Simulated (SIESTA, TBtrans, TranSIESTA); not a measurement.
# Transport through 1 layer of Au in Mo(100), on the host's in-plane sites, first of a series, part 2 of 2

How does the conductance change along a series of junctions, the first being 1 layer of Au in Mo(100), on the host's in-plane sites? The current runs along the third cell vector; the first and last atoms are layers of the leads.

SIESTA 5.4.2, TranSIESTA 5.4.2 and TBtrans 5.4.2; PBEsol, numerical atomic orbitals (SZP), PseudoDojo norm-conserving files converted to PSML; Green functions with half-infinite leads (the session's first sound run).

So far, conductance (G₀): step 4 (transmission at zero bias, 14 atoms, case layers 1) 0.636; step 6 (2 layers of Au in Mo(100), on the host's in-plane sites, case …) 0.462; step 8 (16 atoms, case layers 3) 0.358; step 10 (16 atoms, case layers 4) 0.328.

## 11. The junction at zero bias, 18 atoms, case layers 5

This step: PBEsol, numerical atomic orbitals (SZP), PseudoDojo norm-conserving files converted to PSML; open system by non-equilibrium Green functions (TranSIESTA 5.4.2).

System of this step: 5 layers of Au in Mo(100), on the host's in-plane sites. The cell holds 18 atoms: 13 Mo and 5 Au. Its edges and angles: a = 3.160 Å, b = 3.160 Å, c = 29.617 Å, α = 90.0°, β = 90.0°, γ = 90.0°. Regions: left electrode layer, 4 atoms (4 Mo); scattering region, 10 atoms (5 Mo and 5 Au); right electrode layer, 4 atoms (4 Mo). The structure's axis is c.

Changed here: layers 5.

DEV.fdf

```
SystemLabel DEV
NumberOfAtoms 18
NumberOfSpecies 2
%block ChemicalSpeciesLabel
  1 42 Mo
  2 79 Au
%endblock ChemicalSpeciesLabel
LatticeConstant 1.0 Ang
%block LatticeVectors
  3.160000 0.000000 0.000000
  0.000000 3.160000 0.000000
  0.000000 0.000000 29.617035
%endblock LatticeVectors
AtomicCoordinatesFormat Ang
%block AtomicCoordinatesAndAtomicSpecies
  0.000000 0.000000 0.790000 1
  1.580000 1.580000 2.370000 1
  0.000000 0.000000 3.950000 1
  1.580000 1.580000 5.530000 1
  0.000000 0.000000 7.110000 1
  1.580000 1.580000 8.690000 1
  0.000000 0.000000 10.387704 2
  1.580000 1.580000 12.203111 2
  0.000000 0.000000 14.018518 2
  1.580000 1.580000 15.833925 2
  0.000000 0.000000 17.649332 2
  1.580000 1.580000 19.347035 1
  0.000000 0.000000 20.927035 1
  1.580000 1.580000 22.507035 1
  0.000000 0.000000 24.087035 1
  1.580000 1.580000 25.667035 1
  0.000000 0.000000 27.247035 1
  1.580000 1.580000 28.827035 1
%endblock AtomicCoordinatesAndAtomicSpecies
XC.Functional GGA
XC.Authors PBEsol
PAO.BasisSize SZP
PAO.EnergyShift 0.01 Ry
PAO.SplitNorm 0.15
Mesh.Cutoff 300 Ry
ElectronicTemperature 300 K
Spin non-polarized
MaxSCFIterations 200
SCF.MustConverge true
SCF.DM.Tolerance 0.002
SCF.H.Tolerance 0.03 eV
TS.SCF.DM.Tolerance 0.0001
TS.SCF.H.Tolerance 2.205e-04 Ry
SCF.Mixer.Method Pulay
SCF.Mixer.Weight 0.05
SCF.Mixer.History 10
WriteMullikenPop 1
%block kgrid.MonkhorstPack
  8 0 0 0.0
  0 8 0 0.0
  0 0 2 0.0
%endblock kgrid.MonkhorstPack
%block TS.Elecs
  Left
  Right
%endblock TS.Elecs
%block TS.Elec.Left
  HS ELEC.TSHS
  DM-init bulk
  chemical-potential Left
  semi-inf-direction -A3
  electrode-position 1
  bulk true
  Eta 0.0001 eV
  Out-of-core true
  tbt.Out-of-core false
%endblock TS.Elec.Left
%block TS.Elec.Right
  HS ELEC.TSHS
  DM-init bulk
  chemical-potential Right
  semi-inf-direction +A3
  electrode-position end -1
  bulk true
  Eta 0.0001 eV
  Out-of-core true
  tbt.Out-of-core false
%endblock TS.Elec.Right
%block TS.ChemPots
  Left
  Right
%endblock TS.ChemPots
%block TS.ChemPot.Left
  mu V/2
  contour.eq
    begin
      C-Left
      T-Left
    end
%endblock TS.ChemPot.Left
%block TS.Contour.C-Left
  part circle
  from -130.0 eV + V/2 to -10 kT + V/2
  points 40
  method g-legendre
%endblock TS.Contour.C-Left
%block TS.Contour.T-Left
  part tail
  from prev to inf
  points 10
  method g-fermi
%endblock TS.Contour.T-Left
%block TS.ChemPot.Right
  mu -V/2
  contour.eq
    begin
      C-Right
      T-Right
    end
%endblock TS.ChemPot.Right
%block TS.Contour.C-Right
  part circle
  from -130.0 eV - V/2 to -10 kT - V/2
  points 40
  method g-legendre
%endblock TS.Contour.C-Right
%block TS.Contour.T-Right
  part tail
  from prev to inf
  points 10
  method g-fermi
%endblock TS.Contour.T-Right
TS.Elecs.Neglect.Principal true
TS.Contours.Eq.Pole 2.5 eV
%block TS.Contours.nEq
  neq
%endblock TS.Contours.nEq
%block TS.Contour.nEq.neq
  part line
  from -|V|/2 - 5 kT to |V|/2 + 5 kT
  delta 0.02 eV
  method mid-rule
%endblock TS.Contour.nEq.neq
Diag.ParallelOverK true
SaveElectrostaticPotential true
DM.UseSaveDM true
SolutionMethod transiesta
TS.Voltage 0 eV
TS.SCF.dQ.Converge false
TS.Contours.nEq.Eta 0.005 eV
```

Launch:

```sh
$ OMP_NUM_THREADS=1 mpirun -n 4 siesta DEV.fdf > s4.scf0.out
```

The job ended after 66 s (4 MPI ranks of AMD EPYC 9B45 (Zen 5), shared host; peak memory 1 GiB).

The open region is not held to a fixed charge; it ends 2.4e-5 electron under neutrality, which is small.

## 12. T(E) at 0 V, 18 atoms, case layers 5

This step: PBEsol, numerical atomic orbitals (SZP), PseudoDojo norm-conserving files converted to PSML; open system by non-equilibrium Green functions (TBtrans 5.4.2).

TBT.fdf

```
TS.Voltage 0 eV
%block TBT.k
  16 0 0 0.0
  0 16 0 0.0
  0 0 1 0.0
%endblock TBT.k
%block TBT.Contour.line
  from -1.02 eV to 1.02 eV
  delta 0.04 eV
  method mid-rule
%endblock TBT.Contour.line
TBT.T.Bulk true
TBT.DOS.Gf true
TBT.T.Eig 0
TBT.Elecs.Eta 0.0001 eV
%include DEV.fdf
```

Launch:

```sh
$ OMP_NUM_THREADS=1 mpirun -n 4 tbtrans TBT.fdf > s4.tbt0.out
```

Run time: 16 s. Hardware: 4 MPI ranks; peak memory 0.2 GiB.

One spin. Table of transmission by energy, zero at the Fermi level:

```csv
energy (eV),transmission
-1.000,0.482
-0.960,0.491
-0.880,0.424
-0.840,0.430
-0.800,0.435
-0.720,0.427
-0.680,0.414
-0.640,0.440
-0.560,0.362
-0.520,0.349
-0.440,0.331
-0.400,0.341
-0.360,0.341
-0.280,0.346
-0.240,0.377
-0.200,0.395
-0.160,0.424
-0.120,0.414
-0.080,0.378
-0.040,0.360
0.000,0.371
0.040,0.361
0.080,0.359
0.120,0.386
0.160,0.403
0.200,0.394
0.240,0.379
0.280,0.374
0.360,0.383
0.400,0.330
0.440,0.335
0.520,0.307
0.560,0.303
0.640,0.330
0.680,0.353
0.720,0.342
0.800,0.335
0.840,0.323
0.880,0.334
0.960,0.327
1.000,0.336
```

The conductance is 0.367 G0, 0.58 times that of the case layers 1. Per area that is a resistance of 0.00351 Ω µm², or 2.75 fΩ m² once the contact resistance of the lead's 1.691 channels (thermal mean) is taken off.

## 13. The junction at zero bias, 18 atoms, case layers 6

This step: PBEsol, numerical atomic orbitals (SZP), PseudoDojo norm-conserving files converted to PSML; open system by non-equilibrium Green functions (TranSIESTA 5.4.2).

System of this step: 6 layers of Au in Mo(100), on the host's in-plane sites. The cell holds 18 atoms: 12 Mo and 6 Au. Its edges and angles: a = 3.160 Å, b = 3.160 Å, c = 29.852 Å, α = 90.0°, β = 90.0°, γ = 90.0°. Regions: left electrode layer, 4 atoms (4 Mo); scattering region, 10 atoms (4 Mo and 6 Au); right electrode layer, 4 atoms (4 Mo). The structure's axis is c.

Changed here: layers 6.

DEV.fdf: that of step 11 with these lines changed.

```diff
@@ -11,3 +11,3 @@
   0.000000 3.160000 0.000000
-  0.000000 0.000000 29.617035
+  0.000000 0.000000 29.852442
 %endblock LatticeVectors
@@ -26,9 +26,9 @@
   0.000000 0.000000 17.649332 2
-  1.580000 1.580000 19.347035 1
-  0.000000 0.000000 20.927035 1
-  1.580000 1.580000 22.507035 1
-  0.000000 0.000000 24.087035 1
-  1.580000 1.580000 25.667035 1
-  0.000000 0.000000 27.247035 1
-  1.580000 1.580000 28.827035 1
+  1.580000 1.580000 19.464739 2
+  0.000000 0.000000 21.162442 1
+  1.580000 1.580000 22.742442 1
+  0.000000 0.000000 24.322442 1
+  1.580000 1.580000 25.902442 1
+  0.000000 0.000000 27.482442 1
+  1.580000 1.580000 29.062442 1
 %endblock AtomicCoordinatesAndAtomicSpecies
```

Launch:

```sh
$ OMP_NUM_THREADS=1 mpirun -n 4 siesta DEV.fdf > s5.scf0.out
```

Elapsed: 55 s, on 4 MPI ranks; peak memory 0.96 GiB.

The open region is not held to a fixed charge; it ends 0.0011 electron under neutrality, which is small.

## 14. Transmission at zero bias, 18 atoms, case layers 6

This step: PBEsol, numerical atomic orbitals (SZP), PseudoDojo norm-conserving files converted to PSML; open system by non-equilibrium Green functions (TBtrans 5.4.2).

TBT.fdf is that of step 12.

Launch:

```sh
$ OMP_NUM_THREADS=1 mpirun -n 4 tbtrans TBT.fdf > s5.tbt0.out
```

The job ended after 15 s (4 MPI ranks; peak memory 0.21 GiB).

One spin. Transmission against energy, zero at the Fermi level:

```csv
energy (eV),transmission
-1.000,0.470
-0.920,0.451
-0.800,0.428
-0.720,0.416
-0.600,0.368
-0.560,0.403
-0.520,0.364
-0.440,0.309
-0.320,0.326
-0.240,0.365
-0.160,0.343
-0.040,0.336
0.000,0.345
0.040,0.351
0.160,0.308
0.240,0.366
0.280,0.414
0.320,0.371
0.440,0.409
0.520,0.456
0.560,0.468
0.600,0.452
0.720,0.299
0.800,0.272
0.920,0.301
1.000,0.228
```

The conductance is 0.341 G0, 0.54 times that of the case layers 1. Per area that is a resistance of 0.00378 Ω µm², or 3.02 fΩ m² once the contact resistance of the lead's 1.691 channels (thermal mean) is taken off.

## 15. Side by side

Results by setting:

```csv
case,conductance (G₀)
layers 1,0.6364
layers 2,0.4623
layers 3,0.3575
layers 4,0.3279
layers 5,0.3671
layers 6,0.3408
```

The runs together. The transmission by energy, zero at the Fermi level:

```csv
energy (eV),layers 1,layers 2,layers 3,layers 4,layers 5,layers 6
-1.000,0.932,0.661,0.517,0.461,0.482,0.470
-0.840,0.863,0.639,0.498,0.429,0.430,0.416
-0.720,0.785,0.607,0.486,0.441,0.427,0.416
-0.560,0.637,0.506,0.440,0.453,0.362,0.403
-0.440,0.582,0.437,0.374,0.376,0.331,0.309
-0.280,0.554,0.448,0.360,0.408,0.346,0.344
-0.160,0.565,0.449,0.314,0.374,0.424,0.343
0.000,0.653,0.459,0.349,0.323,0.371,0.345
0.160,0.590,0.437,0.344,0.359,0.403,0.308
0.280,0.601,0.431,0.343,0.363,0.374,0.414
0.320,0.632,0.432,0.346,0.352,0.360,0.371
0.440,0.590,0.573,0.466,0.386,0.335,0.409
0.560,0.587,0.564,0.406,0.397,0.303,0.468
0.600,0.596,0.538,0.373,0.456,0.348,0.452
0.720,0.584,0.546,0.346,0.397,0.342,0.299
0.840,0.692,0.529,0.316,0.294,0.323,0.318
0.920,0.723,0.469,0.310,0.276,0.336,0.301
1.000,0.642,0.374,0.282,0.210,0.336,0.228
```

## 16. The series

This step: conductance over a series of junctions (SIESTA post-processed).

The members are gathered to read the trend.

Table of conductance by layers:

```csv
layers,"conductance (G0 = 2e²/h, a cell)"
1.00,0.636
2.00,0.462
3.00,0.358
4.00,0.328
5.00,0.367
6.00,0.341
```

## 17. Outcome

| Property | Result |
| --- | --- |
| conductance, layers 1 | 0.636 G₀ |
| conductance, layers 6 | 0.341 G₀ |

The conductance goes from 0.636 to 0.341 G0 as the number of layers goes from 1 to 6, not monotonically: its largest value, 0.636 G0, lies at 1 and its least, 0.328 G0, at 4. In the case layers 1 the junction passes 38 % of what the lead's channels allow. The geometry stands as built, unrelaxed; at zero bias the first case bears forces up to 1.1 eV/Å on atoms away from the electrode layers. The transverse mesh and the energy step were not refined, so the conductance is not shown to be converged. TranSIESTA warns that the electrodes have fewer than the 20 k-points along the current that it recommends. The film keeps the host's in-plane lattice and layer stacking, a strained phase that need not be stable. On a (100) face fcc and bcc stackings are joined by the ratio c/a, 1 for bcc and 1.41 for fcc; the thickest film has 1.15. Spin-orbit coupling is left out. Of the session's 22 records, 8 are not shown: repeated electrode runs and relaxations, cycles of the same form as earlier ones, some side tests of settings, or summaries that rest on unsound runs.

[Logs are printed without paths, hosts, clocks, repeated set-up lines and the standing remarks that a program may print on its own settings, such as how far it seeks lower states.]

[Hosts, paths, dates, database ids (printed as entryN), source tags and the programs' standing remarks are cut or masked in the printed files.]
